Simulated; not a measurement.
# Electron–phonon scattering in MnSe (Fm-3m), part 3 of 5

Question: is the lattice of MnSe (Fm-3m) stable, and if so, what are its coupling constant and resistivity?

DFT PBEsol, scalar-relativistic, plane waves, PAW; PAW set soft_1.

So far, resistivity at 300 K (μΩ cm): step 5 (electron–phonon run: q 2×2×2, k 6×6×6, scattering 8×8×8) 18.6. Also log mean phonon energy ħω_log, spin up (meV): step 5 13.1. The relaxed cell has a = 5.223 Å (conventional setting).

### Step 6. Resistivity: q 2×2×2, k 8×8×8, scattering 12×12×12

The next rung changes the k mesh of the density and its response; the scattering mesh, which samples the Fermi surface.

input.yaml reads:

```yaml
crystal:
  lattice:
    - [0.0, 2.6117110504, 2.6117110504]
    - [2.6117110504, 0.0, 2.6117110504]
    - [2.6117110504, 2.6117110504, 0.0]
  atoms:
    - { symbol: Mn, position: [0.0, 0.0, 0.0], spin: 4.28 }
    - { symbol: Se, position: [0.5, 0.5, 0.5] }
kpoints:
  mp_grid: { grid: [8, 8, 8] }
hamiltonian:
  xc: pbesol
  pseudopotentials: { kind: paw, paw: { folder: soft_1 }, xc_functional: pbe }
scf:
  occupations: { method: gaussian, width: 0.15 }
output:
  eigenvalues: true
  populations: true
magnetization:
  spin_polarized: true
phonons:
  method: dfpt
  qmesh: [2, 2, 2]
  temperatures: { t_max: 1000, t_step: 50 }
  qpath:
    path:
      - [[0.0, 0.0, 0.0], [0.5, 0.0, 0.5], [0.625, 0.25, 0.625]]
      - [[0.375, 0.375, 0.75], [0.0, 0.0, 0.0], [0.5, 0.5, 0.5], [0.5, 0.25, 0.75], [0.5, 0.0, 0.5]]
    npoints: 10
  electrical_resistivity:
    mesh: [12, 12, 12]
    temperatures: [20.0, 50.0, 77.0, 100.0, 150.0, 200.0, 300.0, 400.0, 600.0, 800.0]
```

On the command line:

```sh
$ dft run input.yaml --threads 4 --pin off --max-ram 12288MiB --backend cpu --events-out ev --progress --plain --runs-dir out
```

Numbers of over 12 decimals in the logs are rounded to 6 here.

The program printed:

```text
[...]
Crystal: 2 atoms, lattice volume = 35.629 Å³
Basis set: ecut = 420 eV, 725 PW (Γ), exchange–correlation on 50×50×50 points (8 copies of the dense FFT grid, shifted against one another)
Bands: 22, of which v1, the nominal top of the filled ones, is band 16 counted from 1 (15 counted from 0)
Symmetry: 48 space group operations
[...]
k-points: 29 of 512
[...]
Starting moments: Σ|m| = 4.28 μB on 1 of 2 sites
[...]
SCF 1 converged in 12 iterations: F = -9293.437383 eV  dr2 = 4.30e-11
[...]
SCF iter   4: F=-9293.437383 eV  HF=-9293.437383 eV  |F-HF|=1.82e-12  |Δ(HF+E_count)|=  1.82e-12  Δρ=8.11e-8 (↑2.14e-8 ↓8.11e-8)  dr2=2.64e-12  dr2_m=4.72e-13  M=4.401 μB ∫|m|=4.404 μB  ethr=1.00e-12  ⟨swp⟩=3.5  Hψ=4703  notcnv=0
SCF 2 converged in 4 iterations: F = -9293.437383 eV  dr2 = 2.64e-12
[...]
SCF iter   1: F=—  HF=-9293.437383 eV  |F-HF|=—  |Δ(HF+E_count)|=         —  Δρ=2.18e-7 (↑1.09e-7 ↓2.18e-7)  dr2=2.51e-11  dr2_m=4.60e-12  M=4.401 μB ∫|m|=4.404 μB  β_m=0.30  ethr=5.11e-9  ⟨swp⟩=4.0  Hψ=9417  notcnv=0
eigensolver tolerance schedule: the retry pair's looser diagonalisation over-reported the residual by 63015.39 of it (diagonalisation noise at 0.12 of the residual, at the tolerance the schedule requests for it); recorded, not acted on — ethr = c·dr2/N_el stays at c = 1.0e-1
[...]
SCF iter   2: F=-9293.437383 eV  HF=-9293.437383 eV  |F-HF|=1.09e-11  |Δ(HF+E_count)|=   9.78e-8  Δρ=1.51e-7 (↑2.62e-8 ↓1.51e-7)  dr2=9.36e-12  dr2_m=1.67e-12  M=4.401 μB ∫|m|=4.404 μB  ethr=1.00e-12  ⟨swp⟩=2.9  Hψ=5493  notcnv=0
SCF 3 converged in 2 iterations: F = -9293.437383 eV  dr2 = 9.36e-12
[...]
SCF iter   4: F=-9293.437383 eV  HF=-9293.437383 eV  |F-HF|=0.00e0  |Δ(HF+E_count)|=  1.82e-12  Δρ=8.10e-8 (↑2.13e-8 ↓8.10e-8)  dr2=2.67e-12  dr2_m=4.65e-13  M=4.401 μB ∫|m|=4.404 μB  ethr=1.00e-12  ⟨swp⟩=1.1  Hψ=2791  notcnv=0
SCF 4 converged in 4 iterations: F = -9293.437383 eV  dr2 = 2.67e-12
[...]
SCF converged after 4 iterations
Magnetization: 4.4009 μB (17.7004 up, 13.2996 down)
Absolute magnetization: 4.4017 μB (∫|ρ↑−ρ↓|, with the PAW one-centre terms)
[...]
Per-site moments (μB) at R_I (Å): [(3.968052, 1.07733080829), (0.092124, 1.07733080829)]
Free energy (F): -9293.437383 eV
[...]
Internal energy: -9293.420126 eV  (E = F + TS)
E sigma→0 (E₀):  -9293.428755 eV
Entropy (-TS):   -0.017257 eV (-8.629 meV/atom)
Fermi energy:    12.643462 eV
[...]
--- Band table (eV; the first three rows and the last of 58) ---
  k-point 0 ↑: bands = [... 12 lower, 9.2700, 9.3721, 9.3721, 11.1259, 11.1259, 11.1259, 14.5584, 21.2995, ... 2 higher]
  k-point 1 ↑: bands = [... 12 lower, 8.9288, 9.3605, 9.3605, 10.3591, 11.6351, 11.6351, 15.6550, 19.9638, ... 2 higher]
  k-point 2 ↑: bands = [... 12 lower, 8.2851, 9.5449, 9.5449, 10.0655, 12.5056, 12.5056, 16.2888, 19.6729, ... 2 higher]
  k-point 28 ↓: bands = [... 12 lower, 8.2388, 13.4084, 13.4084, 13.5549, 13.8989, 13.9517, 18.7077, 20.1302, ... 2 higher]
[...]
ASR residual: 8.760e-5 → 0.000e0 eV/Å²; symmetrization residual: 2.081e-7 eV/Å²
  ASR residual per site (eV/Å²): 8.76e-5 3.35e-5
  Γ frequencies (cm⁻¹): 0.00 0.00 0.00 193.04 193.04 193.04
--- Phonons (arbitrary-q DFPT): 3 irreducible q on the 2×2×2 mesh ---
[...]
interpolated dispersion: 62 rows × 6 modes
[...]
--- Electrical resistivity: potentials and phonons of a 2×2×2 supercell ---
[...]
at the Fermi level of each mesh (of a tensor a third of its trace):
[...]
12×12×12     up              0.4377              4.4981    0.5331    0.5402          11.353
       12×12×12   down              0.7352              3.1543    0.4842    0.5979          13.290
          6×6×6     up              0.4078              4.0241    0.4834    0.4963          11.366
          6×6×6   down              0.6198              2.9436    0.4082    0.5235          14.123
          3×3×3     up              0.4643              4.5152    0.6822    0.8721          11.207
          3×3×3   down             46.4075              2.4296    0.2626   16.4993          14.246
  resistivity on the deck's mesh, µΩ·cm:
[...]
20.00     8.1793e-2              no     8.1793e-2     8.1793e-2     8.1793e-2       1.2477e-1         9.6274e-2
     50.00      1.4106e0              no      1.4106e0      1.4106e0      1.4106e0        1.6835e0          1.5118e0
     77.00      3.5147e0              no      3.5147e0      3.5147e0      3.5147e0        3.8408e0          3.5368e0
    100.00      5.4775e0              no      5.4775e0      5.4775e0      5.4775e0        5.7733e0          5.3685e0
    150.00      9.6404e0              no      9.6404e0      9.6404e0      9.6404e0        9.8889e0          9.2449e0
    200.00      1.3601e1              no      1.3601e1      1.3601e1      1.3601e1        1.3862e1          1.2954e1
    300.00      2.1225e1              no      2.1225e1      2.1225e1      2.1225e1        2.1585e1          2.0128e1
    400.00      2.8683e1              no      2.8683e1      2.8683e1      2.8683e1        2.9189e1          2.7164e1
    600.00      4.3418e1              no      4.3418e1      4.3418e1      4.3418e1        4.4342e1          4.1081e1
    800.00      5.8059e1              no      5.8059e1      5.8059e1      5.8059e1        5.9613e1          5.4916e1
[...]
vibrations of 8 cells: unjudged by the run; compare a larger repeat
[...]
--- Löwdin populations: 2 sites ---
  site symbol       q [e]    m [muB]
     0     Mn     14.1162     4.2044
     1     Se     16.7120     0.1651
  spilling = 0.005543 (of n_electrons = 31.000000)
```

Elapsed: 49 s, on 4 threads of Intel Xeon 6975P-C (Granite Rapids), shared host; peak memory 0.97 GiB.

Numbers from this step:

| Property | Result |
| --- | --- |
| magnetization | 4.401 μB |
| absolute magnetization | 4.402 μB |
| site moments | 3.968, 0.09212 μB |
| zero point energy | 0.05071 eV/cell |
| highest frequency, solved or plainly interpolated | 207.9 cm⁻¹ |
| Debye temperature (second moment) | 272 K |
| resistivity at 300 K | 21.23 μΩ cm |
| resistivity times mean free path | 10.46, 10.46, 10.46 × 10⁻¹⁶ Ω m² (xx, yy, zz) |
| coupling λ by branch | 0.112, 0.12, 0.114, 0.0662, 0.0488, 0.0419 (branches by rank of frequency) |
| coupling constant λ, spin up | 0.5331 |
| coupling constant λ, spin down | 0.4842 |
| log mean phonon energy ħω_log, spin up | 11.35 meV |
| log mean phonon energy ħω_log, spin down | 13.29 meV |
| density of states at the Fermi level, spin up | 0.4377 states/eV a spin and cell |
| density of states at the Fermi level, spin down | 0.7352 states/eV a spin and cell |
| transport coupling constant λ_tr, spin up | 0.5402, 0.5402, 0.5402 (xx, yy, zz) |

Phonon-limited, linearised Boltzmann equation on a 12x12x12 mesh. The resistivity, along x by temperature:

```tsv
temperature (K)	resistivity, along x (μΩ cm)
20	0.0818
50	1.41
77	3.52
100	5.48
150	9.64
200	13.6
300	21.2
400	28.7
600	43.4
800	58.1
```

By its own test the run is not converged in the mesh. λ = 0.502 and 21.2 μΩ cm at 300 K, against 0.421 and 18.6 in the run with q 2×2×2, k 6×6×6, scattering 8×8×8 (+19.3 % and +14.0 %). The run's own test puts 12 % between its two finest meshes on the component of the resistivity at 300 K that moves most. By the run's own test λ of one spin channel moves by 16 % between its two finest scattering meshes.

### Step 7. Resistivity: cutoff 700 eV

The cutoff alone departs from the run on q 2×2×2, k 6×6×6, scattering 8×8×8.

Changes to input.yaml since step 6:

```diff
@@ -9,3 +9,3 @@
 kpoints:
-  mp_grid: { grid: [8, 8, 8] }
+  mp_grid: { grid: [6, 6, 6] }
 hamiltonian:
@@ -18,2 +18,4 @@
   populations: true
+basis:
+  ecutwfc: 700.0
 magnetization:
@@ -30,3 +32,4 @@
   electrical_resistivity:
-    mesh: [12, 12, 12]
+    mesh: [8, 8, 8]
     temperatures: [20.0, 50.0, 77.0, 100.0, 150.0, 200.0, 300.0, 400.0, 600.0, 800.0]
+  electron_occupations: "off"
```

A higher cutoff as a rule lowers the total energy; the question is whether the property still moves.

The program printed:

```text
[...]
Crystal: 2 atoms, lattice volume = 35.629 Å³
Basis set: ecut = 700 eV, 1459 PW (Γ), exchange–correlation on 64×64×64 points (8 copies of the dense FFT grid, shifted against one another)
Bands: 22, of which v1, the nominal top of the filled ones, is band 16 counted from 1 (15 counted from 0)
Symmetry: 48 space group operations
[...]
k-points: 16 of 216
[...]
Starting moments: Σ|m| = 4.28 μB on 1 of 2 sites
[...]
SCF 1 converged in 11 iterations: F = -9293.473516 eV  dr2 = 2.13e-10
[...]
SCF iter   5: F=-9293.473516 eV  HF=-9293.473516 eV  |F-HF|=3.64e-12  |Δ(HF+E_count)|=  5.46e-12  Δρ=7.34e-8 (↑1.58e-8 ↓7.34e-8)  dr2=3.20e-12  dr2_m=2.99e-13  M=4.435 μB ∫|m|=4.437 μB  ethr=1.00e-12  ⟨swp⟩=3.0  Hψ=2237  notcnv=0
SCF 2 converged in 5 iterations: F = -9293.473516 eV  dr2 = 3.20e-12
[...]
SCF iter   2: F=-9293.473516 eV  HF=-9293.473516 eV  |F-HF|=1.09e-11  |Δ(HF+E_count)|=   1.50e-9  Δρ=8.54e-8 (↑8.31e-8 ↓8.54e-8)  dr2=7.64e-12  dr2_m=5.91e-14  M=4.435 μB ∫|m|=4.437 μB  ethr=1.00e-12  ⟨swp⟩=2.6  Hψ=2960  notcnv=0
SCF 3 converged in 2 iterations: F = -9293.473516 eV  dr2 = 7.64e-12
[...]
SCF iter   5: F=-9293.473516 eV  HF=-9293.473516 eV  |F-HF|=1.82e-12  |Δ(HF+E_count)|=  5.46e-12  Δρ=7.35e-8 (↑1.60e-8 ↓7.35e-8)  dr2=3.23e-12  dr2_m=2.97e-13  M=4.435 μB ∫|m|=4.437 μB  ethr=1.00e-12  ⟨swp⟩=1.0  Hψ=1536  notcnv=0
SCF 4 converged in 5 iterations: F = -9293.473516 eV  dr2 = 3.23e-12
[...]
SCF converged after 5 iterations
Magnetization: 4.4347 μB (17.7174 up, 13.2826 down)
Absolute magnetization: 4.4351 μB (∫|ρ↑−ρ↓|, with the PAW one-centre terms)
[...]
Per-site moments (μB) at R_I (Å): [(3.994769, 1.07733080829), (0.091616, 1.07733080829)]
Free energy (F): -9293.473516 eV
[...]
Internal energy: -9293.466515 eV  (E = F + TS)
E sigma→0 (E₀):  -9293.470015 eV
Entropy (-TS):   -0.007001 eV (-3.501 meV/atom)
Fermi energy:    12.633375 eV
[...]
--- Band table (eV; the first three rows and the last of 32) ---
  k-point 0 ↑: bands = [... 12 lower, 9.2613, 9.3660, 9.3660, 11.1245, 11.1245, 11.1245, 14.5523, 21.2925, ... 2 higher]
  k-point 1 ↑: bands = [... 12 lower, 8.7013, 9.4044, 9.4044, 10.1648, 11.9170, 11.9170, 16.0835, 19.6859, ... 2 higher]
  k-point 2 ↑: bands = [... 12 lower, 7.9485, 9.6758, 9.6758, 10.0978, 13.0313, 13.0313, 15.8251, 18.7004, ... 2 higher]
  k-point 15 ↓: bands = [... 12 lower, 8.4782, 12.7701, 13.5183, 13.7675, 13.9187, 13.9944, 17.0197, 19.9198, ... 2 higher]
[...]
ASR residual: 9.552e-5 → 0.000e0 eV/Å²; symmetrization residual: 1.980e-8 eV/Å²
  ASR residual per site (eV/Å²): 9.55e-5 2.12e-5
  Γ frequencies (cm⁻¹): 0.00 0.00 0.00 193.92 193.92 193.92
--- Phonons (arbitrary-q DFPT): 3 irreducible q on the 2×2×2 mesh ---
[...]
interpolated dispersion: 62 rows × 6 modes
[...]
--- Electrical resistivity: potentials and phonons of a 2×2×2 supercell ---
[...]
at the Fermi level of each mesh (of a tensor a third of its trace):
[...]
8×8×8     up              0.4634              4.5553    0.4712    0.4924          13.043
          8×8×8   down              0.6594              3.0992    0.3890    0.4859          15.231
          4×4×4     up              0.3306              3.3888    0.3095    0.4132          13.144
          4×4×4   down              0.5444              2.5919    0.2766    0.3506          15.607
  resistivity on the deck's mesh, µΩ·cm:
[...]
20.00     4.1583e-2              no     4.1583e-2     4.1583e-2     4.1583e-2       6.6233e-2         4.8881e-2
     50.00      1.0065e0              no      1.0065e0      1.0065e0      1.0065e0        1.2606e0          1.0728e0
     77.00      2.7849e0              no      2.7849e0      2.7849e0      2.7849e0        3.1160e0          2.7675e0
    100.00      4.5221e0              no      4.5221e0      4.5220e0      4.5221e0        4.8240e0          4.3607e0
    150.00      8.2613e0              no      8.2613e0      8.2613e0      8.2613e0        8.5032e0          7.7765e0
    200.00      1.1829e1              no      1.1829e1      1.1829e1      1.1829e1        1.2074e1          1.1058e1
    300.00      1.8696e1              no      1.8696e1      1.8696e1      1.8696e1        1.9039e1          1.7409e1
    400.00      2.5412e1              no      2.5412e1      2.5412e1      2.5412e1        2.5915e1          2.3637e1
    600.00      3.8679e1              no      3.8679e1      3.8679e1      3.8679e1        3.9671e1          3.5944e1
    800.00      5.1909e1              no      5.1909e1      5.1909e1      5.1909e1        5.3612e1          4.8213e1
[...]
vibrations of 8 cells: unjudged by the run; compare a larger repeat
[...]
--- Löwdin populations: 2 sites ---
  site symbol       q [e]    m [muB]
     0     Mn     14.1115     4.2323
     1     Se     16.7161     0.1686
  spilling = 0.005561 (of n_electrons = 31.000000)
```

It took 41 s on 4 threads; peak memory 0.96 GiB; 2.3 min of CPU time.

Numbers from this step:

| Property | Result |
| --- | --- |
| magnetization | 4.435 μB |
| absolute magnetization | 4.435 μB |
| site moments | 3.995, 0.09162 μB |
| zero point energy | 0.05263 eV/cell |
| highest frequency, solved or plainly interpolated | 209.5 cm⁻¹ |
| Debye temperature (second moment) | 279 K |
| resistivity at 300 K | 18.7 μΩ cm |
| resistivity times mean free path | 10.57, 10.57, 10.57 × 10⁻¹⁶ Ω m² (xx, yy, zz) |
| coupling λ by branch | 0.0873, 0.0942, 0.0915, 0.0599, 0.0467, 0.0434 (branches by rank of frequency) |
| coupling constant λ, spin up | 0.4712 |
| coupling constant λ, spin down | 0.389 |
| log mean phonon energy ħω_log, spin up | 13.04 meV |
| log mean phonon energy ħω_log, spin down | 15.23 meV |
| density of states at the Fermi level, spin up | 0.4634 states/eV a spin and cell |
| density of states at the Fermi level, spin down | 0.6594 states/eV a spin and cell |
| transport coupling constant λ_tr, spin up | 0.4924, 0.4924, 0.4924 (xx, yy, zz) |

Resistivity, by row:

```tsv
T (K)	ρ_xx (μΩ cm)	ρ_yy	ρ_zz	ρ by Ziman's lowest order, mean	ρ by relaxation times, mean	within 2 % of the coarser mesh
20	0.04158	0.04158	0.04158	0.06623	0.04888	no
50	1.006	1.006	1.006	1.261	1.073	no
77	2.785	2.785	2.785	3.116	2.767	no
100	4.522	4.522	4.522	4.824	4.361	no
150	8.261	8.261	8.261	8.503	7.777	no
200	11.83	11.83	11.83	12.07	11.06	no
300	18.7	18.7	18.7	19.04	17.41	no
400	25.41	25.41	25.41	25.92	23.64	no
600	38.68	38.68	38.68	39.67	35.94	no
800	51.91	51.91	51.91	53.61	48.21	no
```

By its own test the run is not converged in the mesh. λ = 0.423 and 18.7 μΩ cm at 300 K, against 0.421 and 18.6 in the run with q 2×2×2, k 6×6×6, scattering 8×8×8 (+0.4 % and +0.4 %). By the run's own test λ of one spin channel moves by 34 % between its two finest scattering meshes.

[end of part 3 of 5]

[Logs are printed without paths, hosts, clocks, repeated set-up lines and the standing remarks that a program may print on its own settings, such as how far it seeks lower states.]

[Hosts, paths, dates, database ids (printed as entryN), source tags and the programs' standing remarks are cut or masked in the printed files.]
